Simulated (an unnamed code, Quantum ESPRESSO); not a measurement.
# Ta(110), 5 layers: capacitance across a vacuum gap, part 2 of 6

How does the Fermi level of Ta(110), 5 layers move as charge is added against a counter-electrode?

Quantum ESPRESSO 7.5; plane-wave DFT, PBE, GBRV ultrasoft pseudopotentials; geometry by the unnamed code with PAW datasets.

So far. Step 2 (Geometry from the unnamed code): The relaxation lowers the energy by 4 meV an atom. Held were the atoms numbered 1, 2 and 3; the forces quoted are those on the free ones.

**3. Self-consistent run: charge -0.0232 e**

ESM with bc3 puts vacuum below and a metal electrode at the cell's upper end, z = c/2, which holds the counter charge and sets the zero of potential. tot_charge counts missing electrons, so a negative value adds electrons. The energies and forces that the log prints for charged cells are not used here.

Level of this step: plane-wave DFT, PBE, GBRV ultrasoft pseudopotentials (Quantum ESPRESSO 7.5).

Contents of q0.in:

```
&control
  prefix = 'q0'
  outdir = './out'
  pseudo_dir = './pseudo'
  calculation = 'scf'
  tprnfor = .true.
/
&system
  ibrav = 0
  nat = 5
  ntyp = 1
  ecutwfc = 40
  ecutrho = 200
  occupations = 'smearing'
  smearing = 'mv'
  degauss = 0.02
  assume_isolated = 'esm'
  esm_bc = 'bc3'
  tot_charge = -0.0232
/
&electrons
  conv_thr = 1e-08
  mixing_beta = 0.4
  electron_maxstep = 120
  mixing_mode = 'local-TF'
/
ATOMIC_SPECIES
  Ta  180.9479  ta_pbe_v1.uspp.F.UPF
CELL_PARAMETERS angstrom
  2.34052344570000 -1.65500000000000 0.00000000000000
  2.34052344570000 1.65500000000000 0.00000000000000
  0.00000000000000 0.00000000000000 24.36209378290000
ATOMIC_POSITIONS crystal
  Ta  0.000000000000 0.000000000000 -0.129165762997
  Ta  0.500000000000 0.500000000000 -0.033093419297
  Ta  0.000000000000 0.000000000000 0.062978924303
  Ta  0.500000000000 0.500000000000 0.159989652351
  Ta  0.000000000000 0.000000000000 0.252307888085
K_POINTS automatic
  10 10 1 0 0 0
```

On the command line:

```bash
OMP_NUM_THREADS=1 mpirun -n 4 pw.x -nk 4 -in q0.in > q0.out
```

What it wrote:

```text
Program PWSCF v.7.5 starts
[citation notice left out]

     Parallel version (MPI & OpenMP), running on       4 processor cores
     Number of MPI processes:                 4
     Threads/MPI process:                     1

     MPI processes distributed on     1 nodes
[...]
Current dimensions of program PWSCF are:
     Max number of different atomic species (ntypx) = 10
     Max number of k-points (npk) =  40000
     Max angular momentum in pseudopotentials (lmaxx) =  4
     Message from routine setup:
     using ibrav=0 with symmetry is DISCOURAGED, use correct ibrav instead

     K-points division:     npool     =       4
     Subspace diagonalization in iterative solution of the eigenvalue problem:
     a serial algorithm will be used

     G-vector sticks info
     --------------------
     sticks:   dense  smooth     PW     G-vecs:    dense   smooth      PW
     Sum         449     345    117                60823    43425    8137

     Using Slab Decomposition

     bravais-lattice index     =            0
     lattice parameter (alat)  =       5.4170  a.u.
     unit-cell volume          =    1273.6562 (a.u.)^3
     number of atoms/cell      =            5
     number of atomic types    =            1
     number of electrons       =        65.02
     number of Kohn-Sham states=           39
     kinetic-energy cutoff     =      40.0000  Ry
     charge density cutoff     =     200.0000  Ry
     scf convergence threshold =      1.0E-08
     mixing beta               =       0.4000
     number of iterations used =            8  local-TF  mixing
     Exchange-correlation= SLA  PW   PBE  PBE
                           (   1   4   3   4   0   0   0)

     Effective Screening Medium Method
     =================================
     Boundary Conditions: Vacuum-Slab-Metal
     total charge in unit cell        =  -0.0232
     grid points for fit at edges     =        4

     celldm(1)=   5.416983  celldm(2)=   0.000000  celldm(3)=   0.000000
     celldm(4)=   0.000000  celldm(5)=   0.000000  celldm(6)=   0.000000

     crystal axes: (cart. coord. in units of alat)
               a(1) = (   0.816497  -0.577350   0.000000 )
               a(2) = (   0.816497   0.577350   0.000000 )
               a(3) = (   0.000000   0.000000   8.498768 )

     reciprocal axes: (cart. coord. in units 2 pi/alat)
               b(1) = (  0.612372 -0.866025  0.000000 )
               b(2) = (  0.612372  0.866025 -0.000000 )
               b(3) = ( -0.000000  0.000000  0.117664 )

     PseudoPot. # 1 for Ta read from file:
     ./pseudo/ta_pbe_v1.uspp.F.UPF
     Pseudo is Ultrasoft + core correction, Zval = 13.0
     Generated by new atomic code, or converted to UPF format
     Using radial grid of  921 points,  7 beta functions with:
                l(1) =   0
                l(2) =   0
                l(3) =   1
                l(4) =   1
                l(5) =   2
                l(6) =   2
                l(7) =   3
     Q(r) pseudized with  6 coefficients,  rinner =    1.300   1.300   1.300
                                                       1.300   1.300   1.300
                                                       1.300

     atomic species   valence    mass     pseudopotential
     Ta               13.00   180.94790     Ta( 1.00)

      4 Sym. Ops. (no inversion) found

   Cartesian axes

     site n.     atom                  positions (alat units)
         1        Ta     tau(   1) = (   0.0000000   0.0000000  -1.0977499  )
         2        Ta     tau(   2) = (   0.8164966   0.0000000  -0.2812533  )
         3        Ta     tau(   3) = (   0.0000000   0.0000000   0.5352433  )
         4        Ta     tau(   4) = (   0.8164966   0.0000000   1.3597150  )
         5        Ta     tau(   5) = (   0.0000000   0.0000000   2.1443063  )

     number of k points=    31  Marzari-Vanderbilt smearing, width (Ry)=  0.0200
                       cart. coord. in units 2pi/alat
        k(    1) = (   0.0000000   0.0000000   0.0000000), wk =   0.0200000
        k(    2) = (   0.0612372   0.0866025   0.0000000), wk =   0.0800000
        k(    3) = (   0.1224745   0.1732051   0.0000000), wk =   0.0800000
        k(    4) = (   0.1837117   0.2598076   0.0000000), wk =   0.0800000
        k(    5) = (   0.2449490   0.3464102   0.0000000), wk =   0.0800000
        k(    6) = (  -0.3061862  -0.4330127   0.0000000), wk =   0.0400000
        k(    7) = (   0.1224745   0.0000000   0.0000000), wk =   0.0400000
        k(    8) = (   0.1837117   0.0866025   0.0000000), wk =   0.0800000
        k(    9) = (   0.2449490   0.1732051   0.0000000), wk =   0.0800000
        k(   10) = (   0.3061862   0.2598076   0.0000000), wk =   0.0800000
[...]
k(   31) = (  -0.6123724   0.0000000   0.0000000), wk =   0.0200000

     Dense  grid:    60823 G-vectors     FFT dimensions: (  25,  25, 216)

     Smooth grid:    43425 G-vectors     FFT dimensions: (  24,  24, 192)

     Initial potential from superposition of free atoms

     starting charge      64.9944, renormalised to      65.0232

     negative rho (up, down):  4.659E-01 0.000E+00
     Starting wfcs are   65 randomized atomic wfcs

     Self-consistent Calculation

     iteration #  1     ecut=    40.00 Ry     beta= 0.40
     Davidson diagonalization with overlap
     ethr =  1.00E-02,  avg # of iterations =  1.2

     negative rho (up, down):  4.711E-01 0.000E+00

     total energy              =    -709.09665113 Ry
     estimated scf accuracy    <      18.19213533 Ry

     iteration #  2     ecut=    40.00 Ry     beta= 0.40
[...]
negative rho (up, down):  4.765E-01 0.000E+00

[...]
total energy              =    -709.11927572 Ry
     estimated scf accuracy    <       3.13874184 Ry

     iteration #  3     ecut=    40.00 Ry     beta= 0.40
[...]
negative rho (up, down):  4.782E-01 0.000E+00

[...]
total energy              =    -709.16444416 Ry
     estimated scf accuracy    <       0.16989650 Ry

     iteration #  4     ecut=    40.00 Ry     beta= 0.40
[...]
c_bands:  2 eigenvalues not converged
     c_bands:  1 eigenvalues not converged
     c_bands:  5 eigenvalues not converged
     c_bands:  1 eigenvalues not converged
[...]
negative rho (up, down):  4.840E-01 0.000E+00

[...]
total energy              =    -709.23275974 Ry
     estimated scf accuracy    <       0.05373060 Ry

     iteration # 10     ecut=    40.00 Ry     beta= 0.40
[...]
c_bands:  3 eigenvalues not converged
     c_bands:  3 eigenvalues not converged
     c_bands:  2 eigenvalues not converged
[...]
negative rho (up, down):  4.854E-01 0.000E+00

[...]
total energy              =    -709.23332610 Ry
     estimated scf accuracy    <       0.05134717 Ry

     iteration # 11     ecut=    40.00 Ry     beta= 0.40
[...]
c_bands:  1 eigenvalues not converged
[...]
negative rho (up, down):  4.875E-01 0.000E+00

[...]
total energy              =    -709.22779101 Ry
     estimated scf accuracy    <       0.14533022 Ry

     iteration # 12     ecut=    40.00 Ry     beta= 0.40
[...]
negative rho (up, down):  4.863E-01 0.000E+00

[...]
total energy              =    -709.23065742 Ry
     estimated scf accuracy    <       0.03647289 Ry

     iteration # 13     ecut=    40.00 Ry     beta= 0.40
[...]
negative rho (up, down):  4.858E-01 0.000E+00

[...]
total energy              =    -709.23217141 Ry
     estimated scf accuracy    <       0.02866923 Ry

     iteration # 14     ecut=    40.00 Ry     beta= 0.40
[...]
negative rho (up, down):  4.894E-01 0.000E+00

[...]
total energy              =    -709.23539169 Ry
     estimated scf accuracy    <       0.01367416 Ry

[...]
iteration # 28     ecut=    40.00 Ry     beta= 0.40
[...]
negative rho (up, down):  4.858E-01 0.000E+00

[...]
total energy              =    -709.23173563 Ry
     estimated scf accuracy    <       0.00000373 Ry

     iteration # 29     ecut=    40.00 Ry     beta= 0.40
[...]
negative rho (up, down):  4.858E-01 0.000E+00

[...]
total energy              =    -709.23162795 Ry
     estimated scf accuracy    <       0.00000054 Ry

     iteration # 30     ecut=    40.00 Ry     beta= 0.40
[...]
negative rho (up, down):  4.858E-01 0.000E+00

[...]
total energy              =    -709.23163294 Ry
     estimated scf accuracy    <       0.00000088 Ry

     iteration # 31     ecut=    40.00 Ry     beta= 0.40
[...]
negative rho (up, down):  4.858E-01 0.000E+00

[...]
total energy              =    -709.23162374 Ry
     estimated scf accuracy    <       0.00000055 Ry

     iteration # 32     ecut=    40.00 Ry     beta= 0.40
[...]
negative rho (up, down):  4.859E-01 0.000E+00

[...]
total energy              =    -709.23162157 Ry
     estimated scf accuracy    <       0.00000009 Ry

     iteration # 33     ecut=    40.00 Ry     beta= 0.40
[...]
negative rho (up, down):  4.859E-01 0.000E+00

[...]
total energy              =    -709.23162228 Ry
     estimated scf accuracy    <       0.00000002 Ry

     iteration # 34     ecut=    40.00 Ry     beta= 0.40
[...]
negative rho (up, down):  4.859E-01 0.000E+00

[...]
total energy              =    -709.23161963 Ry
     estimated scf accuracy    <       0.00000001 Ry

     iteration # 35     ecut=    40.00 Ry     beta= 0.40
[...]
negative rho (up, down):  4.859E-01 0.000E+00

[...]
End of self-consistent calculation

          k = 0.0000 0.0000 0.0000 (  5519 PWs)   bands (ev):

   -70.2708 -70.2197 -69.9173 -69.8732 -69.8266 -37.0765 -37.0111 -36.6558
   -36.3892 -36.3727 -36.2704 -36.1739 -36.1435 -36.1257 -35.9951 -35.9717
   -35.9017 -35.8795 -35.8708 -35.8249 -10.3088  -9.4952  -8.3176  -7.4423
    -7.1150  -4.1966  -3.9297  -3.3438  -3.2060  -3.0437  -2.7116  -2.4505
    -2.2503  -2.1981  -2.0136  -1.7389  -1.4452  -0.9287   0.6175

          k = 0.0612 0.0866 0.0000 (  5501 PWs)   bands (ev):

   -70.2653 -70.2140 -69.9108 -69.8678 -69.8231 -37.0510 -36.9972 -36.6686
   -36.4516 -36.4136 -36.2820 -36.2139 -36.1854 -36.1386 -36.0625 -35.9549
   -35.9491 -35.9243 -35.8971 -35.8557  -9.9882  -9.1910  -8.0193  -7.1212
    -6.7894  -4.1436  -3.8990  -3.3347  -3.3186  -3.1378  -2.7490  -2.6193
    -2.4745  -2.3097  -1.9704  -1.8322  -1.6361  -0.7050   0.3015

          k = 0.1225 0.1732 0.0000 (  5473 PWs)   bands (ev):

   -70.2511 -70.1992 -69.8936 -69.8534 -69.8143 -36.9871 -36.9652 -36.7309
   -36.6343 -36.5419 -36.3854 -36.2940 -36.2518 -36.2154 -36.1885 -36.0773
   -36.0052 -35.9610 -35.9161 -35.8723  -9.1142  -8.4009  -7.3076  -6.3692
    -5.9793  -4.1171  -3.9786  -3.5029  -3.4351  -3.3364  -3.1174  -2.9736
    -2.8060  -2.7453  -2.6467  -1.2697  -1.2237  -0.0876   0.3642

          k = 0.1837 0.2598 0.0000 (  5447 PWs)   bands (ev):

   -70.2334 -70.1808 -69.8720 -69.8344 -69.8049 -36.9639 -36.9389 -36.8849
   -36.8563 -36.6696 -36.5838 -36.4605 -36.3287 -36.2796 -36.2615 -36.1343
   -36.0658 -35.9772 -35.9103 -35.8789  -7.9457  -7.5041  -6.7487  -5.9616
    -5.3825  -4.0697  -4.0172  -3.7783  -3.5361  -3.4448  -3.2560  -3.1675
    -3.1352  -2.9695  -2.9563  -0.4215  -0.3939   0.3494   0.6548

          k = 0.2449 0.3464 0.0000 (  5443 PWs)   bands (ev):

   -70.2191 -70.1659 -69.8542 -69.8165 -69.8001 -37.0816 -37.0700 -36.9896
   -36.9512 -36.7769 -36.6704 -36.5486 -36.3763 -36.3217 -36.2690 -36.1693
   -36.1179 -35.9750 -35.9053 -35.8846  -6.9975  -6.9572  -6.6070  -6.1088
    -5.5373  -4.1544  -4.0745  -3.9883  -3.9185  -3.9116  -3.3112  -2.8410
    -2.6301  -2.1285  -1.8840   0.2537   0.2763   0.6178   0.8411

          k =-0.3062-0.4330 0.0000 (  5434 PWs)   bands (ev):

   -70.2136 -70.1602 -69.8474 -69.8056 -69.8023 -37.1498 -37.1373 -37.0381
   -36.9809 -36.8549 -36.6507 -36.5534 -36.3835 -36.3400 -36.2652 -36.1977
   -36.1337 -35.9724 -35.9023 -35.8880  -6.8843  -6.8179  -6.3346  -6.2070
    -5.7305  -4.2124  -4.1750  -4.1198  -4.0937  -4.0393  -3.0827  -2.7177
    -2.1923  -1.6377  -1.1101   0.3540   0.5243   0.8147   0.8785

[...]
the Fermi energy is    -2.7063 ev

!    total energy              =    -709.23161301 Ry
     estimated scf accuracy    <          1.5E-09 Ry
     smearing contrib. (-TS)   =       0.00243368 Ry
     internal energy E=F+TS    =    -709.23404669 Ry

     The total energy is F=E-TS. E is the sum of the following terms:
     one-electron contribution =  -63468.36694376 Ry
     hartree contribution      =   31715.44922820 Ry
     xc contribution           =    -211.03742035 Ry
     ewald contribution        =   31254.72108923 Ry

     convergence has been achieved in  35 iterations

     negative rho (up, down):  4.859E-01 0.000E+00

     Forces acting on atoms (cartesian axes, Ry/au):

     atom    1 type  1   force =     0.00000000    0.00000000    0.01814511
     atom    2 type  1   force =     0.00000000    0.00000000   -0.01834322
     atom    3 type  1   force =     0.00000000    0.00000000    0.00096634
     atom    4 type  1   force =     0.00000000    0.00000000    0.00010714
     atom    5 type  1   force =     0.00000000    0.00000000   -0.00069891

     Total force =     0.025829     Total SCF correction =     0.000362

[...]
=------------------------------------------------------------------------------=
   JOB DONE.
=------------------------------------------------------------------------------=
[...]
```

Hardware: 4 MPI ranks of Intel Xeon 6975P-C (Granite Rapids), shared host.

Read from the output:

* Fermi energy: -2.706 eV
* vacuum line at the lower end of the cell, over the Fermi level: 4.831 eV
* slope of the potential above: -0.5391 eV/Å
* vacuum line at the upper end of the cell, over the Fermi level: 2.708 eV

The potential energy, planar mean oscillates, so the rows of the table below give means over windows of 2.37 Å about each position, cut where the curve ends. Its maxima inside the range that stand out by 2 % of the span (Å: eV): -2.0: -1.33, 0.3: -1.29, 2.7: -1.11, 5.1: -2.15, 8.7: 4.31. Its minima: -3.4: -7.91, -0.8: -7.73, 1.6: -7.60, 3.8: -7.71, 6.3: -7.92.

Electrostatic potential energy of an electron; zero at the Fermi level. Potential energy, planar mean against z; means over each step:

z (Å), potential energy, planar mean (eV) and a bar from the least value:
```
   -10.99       4.83 ##############################
    -8.62       4.83 ##############################
    -6.26       4.67 ##############################
    -3.89      -3.30 #######
    -1.52      -5.38 #
     0.85      -5.33 #
     3.22      -5.28 ##
     5.59      -5.82 
     7.96       2.07 ######################
    10.33       3.68 ###########################
```

The run needed 35 iterations to bring the estimated error under 1e-08 Ry.

Inside the slab this potential holds the local part of the pseudopotentials, which can be repulsive at the nuclei; only its value in the vacuum has a meaning of its own.

Gauss's law asks for a slope of 180.95 q/A = -0.542 eV/Å in the gap; the run gives -0.539.

[end of part 2 of 6]

[Logs are printed without paths, hosts, clocks, repeated set-up lines and the standing remarks that a program may print on its own settings, such as how far it seeks lower states.]

[Hosts, paths, dates, database ids (printed as entryN), source tags and the programs' standing remarks are cut or masked in the printed files.]

[Maps of the electrostatic potential energy from the unnamed code leave out the sawtooth potential of an applied field or a dipole correction, so their vacuum need not be flat; planar profiles and work functions include it.]
